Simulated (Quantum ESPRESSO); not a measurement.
# Carriers in ZnS (6H polytype, cell built by hand), part 6 of 7

Wanted: the gap, valleys, effective masses and constant-relaxation-time transport of ZnS (6H polytype, cell built by hand).

Quantum ESPRESSO 7.5; DFT PBEsol, scalar-relativistic, plane waves, GBRV ultrasoft pseudopotentials.

So far, gap on the ground-state mesh (eV): step 2 (a first look on a coarse mesh) 1.99; step 3 (relaxing the structure) 2.12. The relaxed cell has a = 3.782, c = 18.558 Å (conventional setting).

### Step 7. Effective masses

The curvature is taken from levels at small steps around each extremum, in 13 directions and at two step lengths.

Contents of bands.in:

```
&control
  verbosity = 'high'
   calculation = 'bands'
   prefix = 'x'
   outdir = './tmp'
   pseudo_dir = './pseudo'
/
&system
  nbnd = 96
   ibrav = 0
   nat = 12
   ntyp = 2
   ecutwfc = 45.0
   ecutrho = 270.0
   occupations = 'fixed'
/
&electrons
  diago_full_acc = .true.
  diago_thr_init = 1.0d-9
   conv_thr = 1.0d-12
   mixing_beta = 0.7
   electron_maxstep = 100
/
ATOMIC_SPECIES
 Zn     65.3800  Zn.upf
 S      32.0600  S.upf
CELL_PARAMETERS angstrom
     3.781629027    0.000000000    0.000000000
    -1.890814513    3.274986805    0.000000000
     0.000000000    0.000000000   18.557685056
ATOMIC_POSITIONS crystal
 Zn     0.000000000   0.000000000   0.000027219
 Zn     0.333333333   0.666666667   0.166831518
 Zn     0.666666667   0.333333333   0.333279655
 Zn     0.000000000   0.000000000   0.500027219
 Zn     0.666666667   0.333333333   0.666831518
 Zn     0.333333333   0.666666667   0.833279655
 S      0.000000000   0.000000000   0.125108946
 S      0.333333333   0.666666667   0.291631966
 S      0.666666667   0.333333333   0.458120696
 S      0.000000000   0.000000000   0.625108946
 S      0.666666667   0.333333333   0.791631965
 S      0.333333333   0.666666667   0.958120696
K_POINTS crystal
 106
   0.000000000  0.000000000  0.000000000 1
   0.004814920 -0.002407460  0.000000000 1
   0.000000000  0.004169843  0.000000000 1
   0.000000000  0.000000000  0.023628378 1
   0.003404662  0.001246193  0.000000000 1
   0.003404662 -0.004650855  0.000000000 1
   0.003404662 -0.001702331  0.016707787 1
   0.003404662 -0.001702331 -0.016707787 1
      [... 98 more points cut here ...]
```

The run is started by

```bash
> OMP_NUM_THREADS=1 mpirun -n 4 pw.x -nk 4 -in bands.in > bands.out
```

The program printed:

```text
[banner, memory and clock lines left out]
Program PWSCF v.7.5

     Atomic positions and unit cell read from directory:
     ./tmp/x.save/

     Message from routine setup:
     using ibrav=0 with symmetry is DISCOURAGED, use correct ibrav instead

     G-vector sticks info

     bravais-lattice index     =            0
     lattice parameter (alat)  =       7.1462  a.u.
     unit-cell volume          =    1550.9896 (a.u.)^3
     number of atoms/cell      =           12
     number of atomic types    =            2
     number of electrons       =       156.00
     number of Kohn-Sham states=           96
     kinetic-energy cutoff     =      45.0000  Ry
     charge density cutoff     =     270.0000  Ry
     Exchange-correlation= SLA  PW   PSX  PSC
                           (   1   4  10   8   0   0   0)

     celldm(1)=   7.146243  celldm(2)=   0.000000  celldm(3)=   0.000000
     celldm(4)=   0.000000  celldm(5)=   0.000000  celldm(6)=   0.000000

     crystal axes: (cart. coord. in units of alat)
               a(1) = (   1.000000   0.000000   0.000000 )
               a(2) = (  -0.500000   0.866025   0.000000 )
               a(3) = (   0.000000   0.000000   4.907326 )

     reciprocal axes: (cart. coord. in units 2 pi/alat)
               b(1) = (  1.000000  0.577350 -0.000000 )
               b(2) = (  0.000000  1.154701  0.000000 )
               b(3) = (  0.000000 -0.000000  0.203777 )

     PseudoPot. # 1 for Zn read from file:
     ./pseudo/Zn.upf
     Pseudo is Ultrasoft, Zval = 20.0
     Using radial grid of  943 points,  6 beta functions with:
                l(1) =   0
                l(2) =   0
                l(3) =   1
                l(4) =   1
                l(5) =   2
                l(6) =   2
     Q(r) pseudized with  8 coefficients,  rinner =    1.100   1.100   1.100
                                                       1.100   1.100

     PseudoPot. # 2 for S  read from file:
     ./pseudo/S.upf
     Pseudo is Ultrasoft + core correction, Zval =  6.0
     Using radial grid of  907 points,  6 beta functions with:
                l(1) =   0
                l(2) =   0
                l(3) =   1
                l(4) =   1
                l(5) =   2
                l(6) =   2
     Q(r) pseudized with  8 coefficients,  rinner =    1.300   1.300   1.300
                                                       1.300   1.300

     atomic species   valence    mass     pseudopotential
     Zn               20.00    65.38000     Zn( 1.00)
     S                 6.00    32.06000     S ( 1.00)

     12 Sym. Ops. (no inversion) found ( 6 have fractional translation)

   Cartesian axes

     site n.     atom                  positions (alat units)
         1        Zn     tau(   1) = (   0.0000000   0.0000000   0.0001336  )
         2        Zn     tau(   2) = (  -0.0000000   0.5773503   0.8186966  )
         3        Zn     tau(   3) = (   0.5000000   0.2886751   1.6355118  )
         4        Zn     tau(   4) = (   0.0000000   0.0000000   2.4537964  )
         5        Zn     tau(   5) = (   0.5000000   0.2886751   3.2723594  )
         6        Zn     tau(   6) = (  -0.0000000   0.5773503   4.0891746  )
         7        S      tau(   7) = (   0.0000000   0.0000000   0.6139503  )
         8        S      tau(   8) = (  -0.0000000   0.5773503   1.4311330  )
         9        S      tau(   9) = (   0.5000000   0.2886751   2.2481474  )
        10        S      tau(  10) = (   0.0000000   0.0000000   3.0676132  )
        11        S      tau(  11) = (   0.5000000   0.2886751   3.8847958  )
        12        S      tau(  12) = (  -0.0000000   0.5773503   4.7018103  )

   Crystallographic axes

     site n.     atom                  positions (cryst. coord.)
         1        Zn     tau(   1) = (  0.0000000  0.0000000  0.0000272  )
         2        Zn     tau(   2) = (  0.3333333  0.6666667  0.1668315  )
         3        Zn     tau(   3) = (  0.6666667  0.3333333  0.3332797  )
         4        Zn     tau(   4) = (  0.0000000  0.0000000  0.5000272  )
         5        Zn     tau(   5) = (  0.6666667  0.3333333  0.6668315  )
         6        Zn     tau(   6) = (  0.3333333  0.6666667  0.8332797  )
         7        S      tau(   7) = (  0.0000000  0.0000000  0.1251089  )
         8        S      tau(   8) = (  0.3333333  0.6666667  0.2916320  )
         9        S      tau(   9) = (  0.6666667  0.3333333  0.4581207  )
        10        S      tau(  10) = (  0.0000000  0.0000000  0.6251089  )
        11        S      tau(  11) = (  0.6666667  0.3333333  0.7916320  )
        12        S      tau(  12) = (  0.3333333  0.6666667  0.9581207  )

     number of k points=   106
                       cart. coord. in units 2pi/alat
        k(    1) = (   0.0000000   0.0000000   0.0000000), wk =   0.0188679
        k(    2) = (   0.0048149  -0.0000000   0.0000000), wk =   0.0188679
        k(    3) = (   0.0000000   0.0048149   0.0000000), wk =   0.0188679
        k(    4) = (   0.0000000   0.0000000   0.0048149), wk =   0.0188679
        k(    5) = (   0.0034047   0.0034047   0.0000000), wk =   0.0188679
        k(    6) = (   0.0034047  -0.0034047   0.0000000), wk =   0.0188679
        [...]

                       cryst. coord.
        k(    1) = (   0.0000000   0.0000000   0.0000000), wk =   0.0188679
        k(    2) = (   0.0048149  -0.0024075   0.0000000), wk =   0.0188679
        k(    3) = (   0.0000000   0.0041698   0.0000000), wk =   0.0188679
        k(    4) = (   0.0000000   0.0000000   0.0236284), wk =   0.0188679
        k(    5) = (   0.0034047   0.0012462   0.0000000), wk =   0.0188679
        k(    6) = (   0.0034047  -0.0046509   0.0000000), wk =   0.0188679
        [...]

     Dense  grid:   116361 G-vectors     FFT dimensions: (  40,  40, 192)

     Smooth grid:    63245 G-vectors     FFT dimensions: (  32,  32, 150)

     Dynamical RAM for                 wfc:      11.58 MB

     Dynamical RAM for     wfc (w. buffer):      11.58 MB

     Dynamical RAM for           str. fact:       3.55 MB

     Dynamical RAM for           local pot:       0.00 MB

     Dynamical RAM for          nlocal pot:      26.06 MB

     Dynamical RAM for                qrad:       2.64 MB

     Dynamical RAM for          rho,v,vnew:      12.36 MB

     Dynamical RAM for           G-vectors:       7.14 MB

     Dynamical RAM for          h,s,v(r/c):       1.69 MB

     Dynamical RAM for          <psi|beta>:       0.32 MB

     Dynamical RAM for                 psi:      23.16 MB

     Dynamical RAM for                hpsi:      23.16 MB

     Dynamical RAM for                spsi:      23.16 MB

     Dynamical RAM for      wfcinit/wfcrot:      23.37 MB

     Dynamical RAM for           addusdens:      86.56 MB

     The potential is recalculated from file :
     ./tmp/x.save/charge-density

     Starting wfcs are  102 randomized atomic wfcs

     Band Structure Calculation
     Davidson diagonalization with overlap

     Computing kpt #:     1  of    27 on this pool

     Computing kpt #:     2  of    27 on this pool
     c_bands:  1 eigenvalues not converged

     Computing kpt #:     3  of    27 on this pool
     c_bands:  1 eigenvalues not converged

     Computing kpt #:     4  of    27 on this pool

     Computing kpt #:     5  of    27 on this pool

     Computing kpt #:     6  of    27 on this pool
     c_bands:  1 eigenvalues not converged

     Computing kpt #:     7  of    27 on this pool
     c_bands:  1 eigenvalues not converged

     Computing kpt #:     8  of    27 on this pool
     c_bands:  1 eigenvalues not converged

     Computing kpt #:     9  of    27 on this pool
     c_bands:  1 eigenvalues not converged

     Computing kpt #:    10  of    27 on this pool
     c_bands:  1 eigenvalues not converged

     Computing kpt #:    11  of    27 on this pool
     c_bands:  1 eigenvalues not converged

     Computing kpt #:    12  of    27 on this pool
     c_bands:  1 eigenvalues not converged

     Computing kpt #:    13  of    27 on this pool
     c_bands:  1 eigenvalues not converged

     Computing kpt #:    14  of    27 on this pool
     c_bands:  1 eigenvalues not converged

     Computing kpt #:    15  of    27 on this pool
     c_bands:  1 eigenvalues not converged

     Computing kpt #:    16  of    27 on this pool
     c_bands:  1 eigenvalues not converged

[...]
c_bands:  1 eigenvalues not converged

     Computing kpt #:    20  of    27 on this pool
     c_bands:  1 eigenvalues not converged

     Computing kpt #:    21  of    27 on this pool
     c_bands:  1 eigenvalues not converged

     Computing kpt #:    22  of    27 on this pool
     c_bands:  1 eigenvalues not converged

     Computing kpt #:    23  of    27 on this pool
     c_bands:  1 eigenvalues not converged

     Computing kpt #:    24  of    27 on this pool
     c_bands:  1 eigenvalues not converged

     Computing kpt #:    25  of    27 on this pool
     c_bands:  1 eigenvalues not converged

     Computing kpt #:    26  of    27 on this pool
     c_bands:  1 eigenvalues not converged

     Computing kpt #:    27  of    27 on this pool
     c_bands:  1 eigenvalues not converged

     ethr =  1.00E-09,  avg # of iterations = 92.2

     End of band structure calculation

          k = 0.0000 0.0000 0.0000 (  7977 PWs)   bands (ev):

  -117.5949-117.5949-117.5922-117.5922-117.5824-117.5824 -71.9241 -71.9241
   -71.9239 -71.9239 -71.9238 -71.9238 -71.9218 -71.9218 -71.9217 -71.9217
   -71.9205 -71.9204 -71.9119 -71.9119 -71.9115 -71.9115 -71.9115 -71.9115
    -6.3021  -6.0889  -6.0798  -5.5925  -5.5822  -5.2970   0.5660   0.5788
     0.5829   0.5837   0.5837   0.6034   0.6034   0.6269   0.6269   0.6657
     0.6657   0.6767   0.6767   0.6949   0.6949   0.7058   0.7173   1.0968
     1.0968   1.0999   1.0999   1.1131   1.1131   1.1195   1.1195   1.1419
     1.1419   1.1525   1.1525   1.3099   1.5157   3.0198   3.0343   5.2954
     5.3162   6.1478   6.1478   6.3544   6.3544   6.3595   6.3595   6.8115
     6.8115   6.8230   6.8230   7.0472   7.0779   7.0779   9.1958  10.2285
    10.2912  10.3471  10.4192  10.5090  13.2611  13.2855  13.2855  13.3277
    13.3739  13.5223  13.5223  13.7421  13.7421  13.8237  13.8237  14.0968

          k = 0.0048-0.0000 0.0000 (  7977 PWs)   bands (ev):

  -117.5949-117.5949-117.5922-117.5922-117.5824-117.5824 -71.9241 -71.9241
   -71.9239 -71.9239 -71.9238 -71.9238 -71.9218 -71.9218 -71.9217 -71.9217
   -71.9205 -71.9204 -71.9119 -71.9119 -71.9115 -71.9115 -71.9115 -71.9115
    -6.3020  -6.0888  -6.0797  -5.5924  -5.5821  -5.2970   0.5660   0.5789
     0.5828   0.5837   0.5837   0.6034   0.6035   0.6270   0.6270   0.6657
     0.6658   0.6767   0.6767   0.6949   0.6950   0.7058   0.7173   1.0968
[...]
k = 0.0000 0.0048 0.0000 (  7977 PWs)   bands (ev):

  -117.5949-117.5949-117.5922-117.5922-117.5824-117.5824 -71.9241 -71.9241
[...]
k = 0.0000 0.0000 0.0048 (  7971 PWs)   bands (ev):

  -117.5949-117.5949-117.5922-117.5922-117.5824-117.5824 -71.9241 -71.9241
[...]
[... levels at further points cut ...]
          k = 0.0104-0.0104-0.0104 (  7976 PWs)   bands (ev):

  -117.5949-117.5949-117.5922-117.5922-117.5824-117.5824 -71.9241 -71.9241
[...]
0.5824   0.5837   0.5840   0.6034   0.6040   0.6275   0.6275   0.6649
     0.6656   0.6767   0.6774   0.6949   0.6951   0.6953   0.7304   1.0964
     1.0965   1.1000   1.1001   1.1129   1.1131   1.1195   1.1196   1.1421
     1.1422   1.1510   1.1525   1.2975   1.5338   2.9244   3.1330   5.1819
     5.4260   6.1379   6.1453   6.3274   6.3345   6.3678   6.3748   6.7856
     6.7913   6.8334   6.8388   7.0354   7.0654   7.0756   9.2160  10.2368
    10.2845  10.3557  10.4394  10.5202  13.2405  13.2808  13.2899  13.3177
    13.3757  13.5229  13.5364  13.7477  13.7557  13.8149  13.8295  14.0907

     XML data file, pseudopotentials, collected wavefunctions
```

Run time: 9.6 min. Hardware: 4 MPI ranks of Arm Neoverse V1, shared host; peak memory 0.2 GiB; 39 min of CPU time.

Numbers from this step:

```
gap                             : 2.118 eV
least direct gap at the extrema : 2.118 eV
```

Principal masses from central differences at 0.008 and 0.03 1/Å; none where several bands meet, where no mass tensor could be fitted or where the gap at the point is too small for a parabola; 0.04 and 0.08 1/Å away from Γ, extrapolated to zero step, since the plane-wave count jumps with k. Band extrema:

| band | point | k1 | k2 | k3 | valleys in the zone | degeneracy | E - E_VBM (eV) | direct gap there (eV) | m1 (m_e) | m2 (m_e) | m3 (m_e) | DOS mass of one valley (m_e) | conductivity mass (m_e) | non-parabolicity (1/eV) |
| --- | --- | --- | --- | --- | --- | --- | --- | --- | --- | --- | --- | --- | --- | --- |
| conduction | Γ | 0 | 0 | 0 | 1 | 1 | 2.118 | 2.118 | 0.164 | 0.171 | 0.171 | 0.169 | 0.169 | - |
| valence | Γ | 0 | 0 | 0 | 1 | 2 | 0 | 2.118 | - | - | - | - | - | - |

Cartesian directions of the cell. Directional masses, by row:

| band | point | branch from the edge | offset from the edge (eV) | m along 100 (m_e) | m along 010 (m_e) | m along 001 (m_e) | m along 110 (m_e) | m along 101 (m_e) | m along 011 (m_e) | m along 111 (m_e) |
| --- | --- | --- | --- | --- | --- | --- | --- | --- | --- | --- |
| conduction | Γ | 1 | 0 | 0.171 | 0.171 | 0.164 | 0.171 | 0.167 | 0.167 | 0.169 |
| valence | Γ | 1 | 0 | 1.53 | 1.56 | 1.45 | 1.54 | 1.5 | 1.51 | 1.52 |
| valence | Γ | 2 | 0 | 0.164 | 0.164 | 1.45 | 0.164 | 0.299 | 0.299 | 0.235 |
| valence | Γ | 3 | 0.0307 | 1.32 | 1.31 | 0.141 | 1.32 | 0.254 | 0.254 | 0.348 |

Band alignment, in eV, zero at the valence-band maximum:

|  | energy (eV) |
| --- | --- |
| conduction Γ | 2.12 |
| valence Γ | 0.00 |
| valence Γ | 0.00 |
| valence Γ | -0.03 |

The refined gap is 2.118 eV, within a few meV of the value on the ground-state mesh.

(Continued in part 7 of 7.)

[Launcher and loader lines and one remark on files are left out of these logs.]

[Logs are printed without paths, hosts, clocks, repeated set-up lines and the standing remarks that a program may print on its own settings, such as how far it seeks lower states.]

[Hosts, paths, dates, database ids (printed as entryN), source tags and the programs' standing remarks are cut or masked in the printed files.]
